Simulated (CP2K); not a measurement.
# NEXAFS of pyrazole from linear-response TDDFT

Where do the core excitations of pyrazole lie (N K edge), and which settings decide that?

Main program and level: CP2K 2026.2; linear-response TDDFT with core-valence separation, all-electron GAPW.

Report form: the programs' logs are mostly left out.

### Step 1. Starting point

Bond lengths: C1–C2 1.407 Å, C2–N3 1.335 Å, N3–N4 1.344 Å, C1–C5 1.374 Å, N4–C5 1.365 Å, C1–H6 1.080 Å, C2–H7 1.082 Å, N4–H8 1.015 Å, C5–H9 1.080 Å. Angles: C1–C2–N3 112.4°, C1–C2–H7 128.6°, N3–C2–H7 119.1°, C2–C1–C5 104.6°, C2–C1–H6 128.1°, C5–C1–H6 127.3°, C2–N3–N4 103.7°, N3–N4–C5 113.3°, N3–N4–H8 118.3°, C5–N4–H8 128.3°, C1–C5–N4 106.0°, C1–C5–H9 132.4°, N4–C5–H9 121.5°.

### Step 2. Geometry

The start structure is a rough guess, built from the bonding pattern.

The input, run.inp:

```
&GLOBAL
  PROJECT mol
  RUN_TYPE GEO_OPT
  PRINT_LEVEL LOW
  PREFERRED_DIAG_LIBRARY SCALAPACK
&END GLOBAL
&MOTION
  &GEO_OPT
    OPTIMIZER BFGS
    MAX_ITER 60
    MAX_FORCE 6.0E-4
    MAX_DR 6.0E-3
    RMS_DR 3.0E-3
  &END GEO_OPT
&END MOTION
&FORCE_EVAL
  &DFT
    BASIS_SET_FILE_NAME BASIS_MOLOPT_UZH
    POTENTIAL_FILE_NAME POTENTIAL_UZH
    CHARGE 0
    &MGRID
      CUTOFF 320
      REL_CUTOFF 40
    &END MGRID
    &SCF
      EPS_SCF 1.0E-6
      MAX_SCF 60
    &END SCF
    &XC
      &XC_FUNCTIONAL PBE
      &END XC_FUNCTIONAL
    &END XC
  &END DFT
  &SUBSYS
    &CELL
      ABC 12 12 12
      PERIODIC XYZ
    &END CELL
    &TOPOLOGY
      &CENTER_COORDINATES
      &END CENTER_COORDINATES
    &END TOPOLOGY
    &COORD
      C     0.155900    1.000700    0.107300
      C     1.213800    0.094600   -0.089800
      N     0.788100   -1.165600   -0.205800
      N    -0.545800   -1.063000   -0.082300
      C    -0.974200    0.218800    0.107500
      H     0.210900    2.072600    0.231500
      H     2.274800    0.299300   -0.153600
      H    -1.101000   -1.910600   -0.137900
      H    -2.022500    0.453200    0.223000
    &END COORD
    &KIND C
      BASIS_SET TZV2P-MOLOPT-PBE-GTH-q4
      POTENTIAL GTH-PBE-q4
    &END KIND
    &KIND N
      BASIS_SET TZV2P-MOLOPT-PBE-GTH-q5
      POTENTIAL GTH-PBE-q5
    &END KIND
    &KIND H
      BASIS_SET TZV2P-MOLOPT-PBE-GTH-q1
      POTENTIAL GTH-PBE-q1
    &END KIND
  &END SUBSYS
&END FORCE_EVAL
```

Launch:

```console
$ OMP_NUM_THREADS=4 cp2k.psmp -i run.inp -o run.out
```

Run time: 2.3 min. Hardware: 4 threads of Arm Neoverse V2, shared host; peak memory 1 GiB; 5.7 min of CPU time.

The optimisation converged. Bond lengths (Å): C1–C2 1.414, C1–C5 1.386, C2–N3 1.342, N3–N4 1.353, N4–C5 1.364, C–H 1.083 to 1.086, N–H 1.013.

### Step 3. N K edge, PBEh(45%), aug-cc-pVDZ

One atom of each bonding pattern is excited: N3 (bonded to C and N) and N4 (bonded to C, N and H).

The input, run.inp:

```
&GLOBAL
  PROJECT mol
  RUN_TYPE ENERGY
  PRINT_LEVEL LOW
  PREFERRED_DIAG_LIBRARY SCALAPACK
&END GLOBAL
&FORCE_EVAL
  &DFT
    BASIS_SET_FILE_NAME EMSL_BASIS_SETS
    POTENTIAL_FILE_NAME POTENTIAL
    AUTO_BASIS RI_XAS MEDIUM
    CHARGE 0
    &MGRID
      CUTOFF 300
      REL_CUTOFF 50
      NGRIDS 5
    &END MGRID
    &QS
      METHOD GAPW
    &END QS
    &POISSON
      PERIODIC NONE
      PSOLVER WAVELET
    &END POISSON
    &SCF
      SCF_GUESS ATOMIC
      EPS_SCF 1.0E-07
      MAX_SCF 60
    &END SCF
    &XC
      &XC_FUNCTIONAL
        &HYB_GGA_XC_PBEH
          _BETA 0.45
        &END HYB_GGA_XC_PBEH
      &END XC_FUNCTIONAL
      &HF
        FRACTION 0.45
        &MEMORY
          MAX_MEMORY 6000
        &END MEMORY
      &END HF
    &END XC
    &XAS_TDP
      &DONOR_STATES
        DEFINE_EXCITED BY_INDEX
        ATOM_LIST 3 4
        STATE_TYPES 1s 1s
        N_SEARCH 5
        LOCALIZE
      &END DONOR_STATES
      TAMM_DANCOFF T
      N_EXCITED 30
      GRID N 150 200
      &KERNEL
        RI_REGION 3
        &XC_FUNCTIONAL
          &HYB_GGA_XC_PBEH
            _BETA 0.45
          &END HYB_GGA_XC_PBEH
        &END XC_FUNCTIONAL
        &EXACT_EXCHANGE
          FRACTION 0.45
        &END EXACT_EXCHANGE
      &END KERNEL
    &END XAS_TDP
    &LOCALIZE
    &END LOCALIZE
  &END DFT
  &SUBSYS
    &CELL
      ABC 13 13 13
      PERIODIC NONE
    &END CELL
    &TOPOLOGY
      &CENTER_COORDINATES
      &END CENTER_COORDINATES
    &END TOPOLOGY
    &COORD
      C     0.156918    1.002406    0.116764
      C     1.226971    0.094856   -0.062519
      N     0.796329   -1.168627   -0.196638
      N    -0.549344   -1.065797   -0.103101
      C    -0.982923    0.213603    0.086283
      H     0.205362    2.076269    0.250846
      H     2.292598    0.298327   -0.099677
      H    -1.110538   -1.906111   -0.175523
      H    -2.035372    0.455073    0.183564
    &END COORD
    &KIND C
      BASIS_SET aug-cc-pVDZ
      POTENTIAL ALL
    &END KIND
    &KIND N
      BASIS_SET aug-cc-pVDZ
      POTENTIAL ALL
    &END KIND
    &KIND H
      BASIS_SET aug-cc-pVDZ
      POTENTIAL ALL
    &END KIND
  &END SUBSYS
&END FORCE_EVAL
```

Wall time 33 s (4 threads); peak memory 1.7 GiB.

151 basis functions. The leading line of an atom is its first one with 35 % of the strongest within 2.5 eV of its lowest line over the strength cut. The first lines with a strength over 0.0015, states within 0.01 eV together:

| atom | energy (eV) | states | strength, one atom |
| --- | --- | --- | --- |
| N3 (bonded to C and N) | 396.11 | 1 | 0.0512 |
|  | 399.35 | 1 | 0.0042 |
|  | 400.15 | 1 | 0.0040 |
|  | 400.34 | 1 | 0.0037 |
|  | 400.67 | 1 | 0.0116 |
|  | 401.30 | 1 | 0.0101 |
|  | 401.68 | 1 | 0.0195 |
| N4 (bonded to C, N and H) | 398.29 | 1 | 0.0358 |
|  | 399.86 | 1 | 0.0155 |
|  | 402.38 | 1 | 0.0049 |
|  | 402.44 | 1 | 0.0030 |
|  | 402.71 | 1 | 0.0042 |
|  | 403.12 | 1 | 0.0182 |
|  | 403.42 | 1 | 0.0213 |

On this uncorrected scale the thresholds (GW2X ionisation energy less its shift, from the run below) lie at N3 401.1 and N4 402.6 eV; lines above them are discretised continuum.

Broadened with Gaussians of full width 0.5 eV, alike atoms added (oscillator strength per eV; rows of zeros left out):

| E (eV) | sum | N3 | N4 |
| --- | --- | --- | --- |
| 395.50 | 0.002 | 0.002 | 0.000 |
| 395.75 | 0.022 | 0.022 | 0.000 |
| 396.00 | 0.083 | 0.083 | 0.000 |
| 396.25 | 0.078 | 0.078 | 0.000 |
| 396.50 | 0.018 | 0.018 | 0.000 |
| 396.75 | 0.001 | 0.001 | 0.000 |
| 397.75 | 0.003 | 0.000 | 0.003 |
| 398.00 | 0.027 | 0.000 | 0.027 |
| 398.25 | 0.066 | 0.000 | 0.066 |
| 398.50 | 0.041 | 0.000 | 0.041 |
| 398.75 | 0.007 | 0.000 | 0.006 |
| 399.00 | 0.002 | 0.002 | 0.000 |
| 399.25 | 0.007 | 0.007 | 0.001 |
| 399.50 | 0.013 | 0.006 | 0.007 |
| 399.75 | 0.029 | 0.003 | 0.026 |
| 400.00 | 0.032 | 0.009 | 0.023 |
| 400.25 | 0.023 | 0.018 | 0.005 |
| 400.50 | 0.024 | 0.024 | 0.000 |
| 400.75 | 0.023 | 0.023 | 0.000 |
| 401.00 | 0.015 | 0.015 | 0.000 |
| 401.25 | 0.025 | 0.024 | 0.001 |
| 401.50 | 0.040 | 0.038 | 0.002 |
| 401.75 | 0.040 | 0.037 | 0.003 |
| 402.00 | 0.018 | 0.013 | 0.005 |
| 402.25 | 0.021 | 0.007 | 0.014 |
| 402.50 | 0.031 | 0.011 | 0.020 |
| 402.75 | 0.029 | 0.009 | 0.020 |
| 403.00 | 0.045 | 0.007 | 0.038 |
| 403.25 | 0.065 | 0.007 | 0.058 |
| 403.50 | 0.054 | 0.008 | 0.046 |
| 403.75 | 0.035 | 0.015 | 0.020 |
| 404.00 | 0.039 | 0.027 | 0.013 |
| 404.25 | 0.037 | 0.022 | 0.015 |
| 404.50 | 0.034 | 0.015 | 0.019 |
| 404.75 | 0.022 | 0.007 | 0.015 |
| 405.00 | 0.016 | 0.005 | 0.012 |
| 405.25 | 0.032 | 0.009 | 0.024 |
| 405.50 | 0.033 | 0.007 | 0.026 |
| 405.75 | 0.012 | 0.003 | 0.010 |
| 406.00 | 0.004 | 0.001 | 0.003 |
| 406.25 | 0.004 | 0.001 | 0.003 |
| 406.50 | 0.012 | 0.005 | 0.007 |
| 406.75 | 0.028 | 0.016 | 0.012 |
| 407.00 | 0.025 | 0.017 | 0.008 |

### Step 4. GW2X correction, N K edge

Changed: GW2X switched on. The orbitals of the earlier run with this functional and basis are copied in, so most of the SCF is skipped.

run.inp, as its differences from that of step 3:

```diff
@@ -25,3 +25,3 @@
     &SCF
-      SCF_GUESS ATOMIC
+      SCF_GUESS RESTART
       EPS_SCF 1.0E-07
@@ -64,2 +64,4 @@
       &END KERNEL
+      &GW2X
+      &END GW2X
     &END XAS_TDP
```

Run time: 12 s. Hardware: 4 threads; peak memory 1.7 GiB.

The closing ENERGY line (-224.814 Ha) differs from the SCF total energy (-225.986 Ha); it is printed after the GW2X step and isn't used here.

Against PBEh(45%) in aug-cc-pVDZ, the leading lines move by +4.89 eV (N3, to 401.00) and +4.77 eV (N4, to 403.06).

| atom | GW2X shift (eV) | core ionisation energy (eV) | leading line (eV) | term value (eV) |
| --- | --- | --- | --- | --- |
| N3 | 4.89 | 405.96 | 401.00 | 4.96 |
| N4 | 4.78 | 407.38 | 403.06 | 4.32 |

### Step 5. Another functional, N K edge

Changed: functional from PBEh(45%) to PBE0.

run.inp, as its differences from that of step 3:

```diff
@@ -32,3 +32,2 @@
         &HYB_GGA_XC_PBEH
-          _BETA 0.45
         &END HYB_GGA_XC_PBEH
@@ -36,3 +35,3 @@
       &HF
-        FRACTION 0.45
+        FRACTION 0.25
         &MEMORY
@@ -57,3 +56,2 @@
           &HYB_GGA_XC_PBEH
-            _BETA 0.45
           &END HYB_GGA_XC_PBEH
@@ -61,3 +59,3 @@
         &EXACT_EXCHANGE
-          FRACTION 0.45
+          FRACTION 0.25
         &END EXACT_EXCHANGE
```

It took 34 s on 4 threads; peak memory 1.7 GiB; 89 s of CPU time.

Against PBEh(45%) in aug-cc-pVDZ, the leading lines move by -6.54 eV (N3, to 389.57) and -6.93 eV (N4, to 391.36); the strength of N3's goes from 0.0512 to 0.0414. The next line of N3 over the strength cut lies 2.46 eV higher, against 3.24.

### Step 6. GW2X on another functional, N K edge

Changed: functional from PBEh(45%) to PBE0 and GW2X switched on. The orbitals of the earlier run with this functional and basis are copied in, so most of the SCF is skipped.

run.inp, as its differences from that of step 3:

```diff
@@ -25,3 +25,3 @@
     &SCF
-      SCF_GUESS ATOMIC
+      SCF_GUESS RESTART
       EPS_SCF 1.0E-07
@@ -32,3 +32,2 @@
         &HYB_GGA_XC_PBEH
-          _BETA 0.45
         &END HYB_GGA_XC_PBEH
@@ -36,3 +35,3 @@
       &HF
-        FRACTION 0.45
+        FRACTION 0.25
         &MEMORY
@@ -57,3 +56,2 @@
           &HYB_GGA_XC_PBEH
-            _BETA 0.45
           &END HYB_GGA_XC_PBEH
@@ -61,5 +59,7 @@
         &EXACT_EXCHANGE
-          FRACTION 0.45
+          FRACTION 0.25
         &END EXACT_EXCHANGE
       &END KERNEL
+      &GW2X
+      &END GW2X
     &END XAS_TDP
```

The job ended after 13 s (4 threads; peak memory 1.7 GiB).

The closing ENERGY line (-224.804 Ha) differs from the SCF total energy (-225.975 Ha); it is printed after the GW2X step and isn't used here.

Against PBEh(45%) in aug-cc-pVDZ, the leading lines move by +6.85 eV (N3, to 402.96) and +6.37 eV (N4, to 404.66). The next line of N3 over the strength cut lies 2.46 eV higher, against 3.24.

| atom | GW2X shift (eV) | core ionisation energy (eV) | leading line (eV) | term value (eV) |
| --- | --- | --- | --- | --- |
| N3 | 13.39 | 405.74 | 402.96 | 2.78 |
| N4 | 13.29 | 407.22 | 404.66 | 2.56 |

### Step 7. Another basis, N K edge

Changed: basis from aug-cc-pVDZ to pc-2.

run.inp, as its differences from that of step 3:

```diff
@@ -89,3 +89,3 @@
     &KIND C
-      BASIS_SET aug-cc-pVDZ
+      BASIS_SET pc-2
       POTENTIAL ALL
@@ -93,3 +93,3 @@
     &KIND N
-      BASIS_SET aug-cc-pVDZ
+      BASIS_SET pc-2
       POTENTIAL ALL
@@ -97,3 +97,3 @@
     &KIND H
-      BASIS_SET aug-cc-pVDZ
+      BASIS_SET pc-2
       POTENTIAL ALL
```

It took 45 s on 4 threads; peak memory 2.4 GiB.

Against PBEh(45%) in aug-cc-pVDZ, the leading lines move by -0.42 eV (N3, to 395.69) and -0.40 eV (N4, to 397.89); the strength of N3's goes from 0.0512 to 0.0541. The next line of N3 over the strength cut lies 3.72 eV higher, against 3.24.

| atom | energy (eV) | states | strength, one atom |
| --- | --- | --- | --- |
| N3 (bonded to C and N) | 395.69 | 1 | 0.0541 |
|  | 399.41 | 1 | 0.0097 |
|  | 400.46 | 1 | 0.0223 |
|  | 400.78 | 1 | 0.0033 |
| N4 (bonded to C, N and H) | 397.89 | 1 | 0.0376 |
|  | 399.62 | 1 | 0.0193 |
|  | 402.51 | 1 | 0.0321 |
|  | 402.58 | 1 | 0.0022 |

### Step 8. The N K edge level by level

| level | exact exchange (%) | N3 (eV) | N4 (eV) |
| --- | --- | --- | --- |
| PBE0 | 25 | 389.57 | 391.36 |
| PBEh(45%) | 45 | 396.11 | 398.29 |
| PBE0 + GW2X | 25 | 402.96 | 404.66 |
| PBEh(45%) + GW2X | 45 | 401.00 | 403.06 |

Leading lines.

### Step 9. What came out

```
N 1s ionisation energy, PBEh(45%) + GW2X  : N3 405.96 and N4 407.38 eV
N K edge, leading lines, PBEh(45%) + GW2X : N3 401.00 eV and N4 403.06 eV
```

With GW2X the ionisation energy of N3 follows the functional less (405.74 and 405.96 eV) than the term value does (2.78 and 4.96 eV). At the N K edge the leading line of N3 moves from 389.6 eV (PBE0) to 396.1 eV (PBEh(45%)); with GW2X it lies at 403.0 eV (PBE0) and 401.0 eV (PBEh(45%)). At PBEh(45%) + GW2X the leading lines run from N3 (bonded to C and N) to N4 (bonded to C, N and H) over 2.06 eV. Lines are vertical, at one geometry, with no vibrational structure. GW2X ionisation energies and lines can be off by 1 to 2 eV either way, and a good line position may hide errors that cancel. These values hold no scalar relativity, about 0.2 eV for N 1s. Rydberg lines, and the discretised continuum above threshold, depend on the basis and the box.

[Logs are printed without paths, hosts, clocks, repeated set-up lines and the standing remarks that a program may print on its own settings, such as how far it seeks lower states.]

[Hosts, paths, dates, database ids (printed as entryN), source tags and the programs' standing remarks are cut or masked in the printed files.]
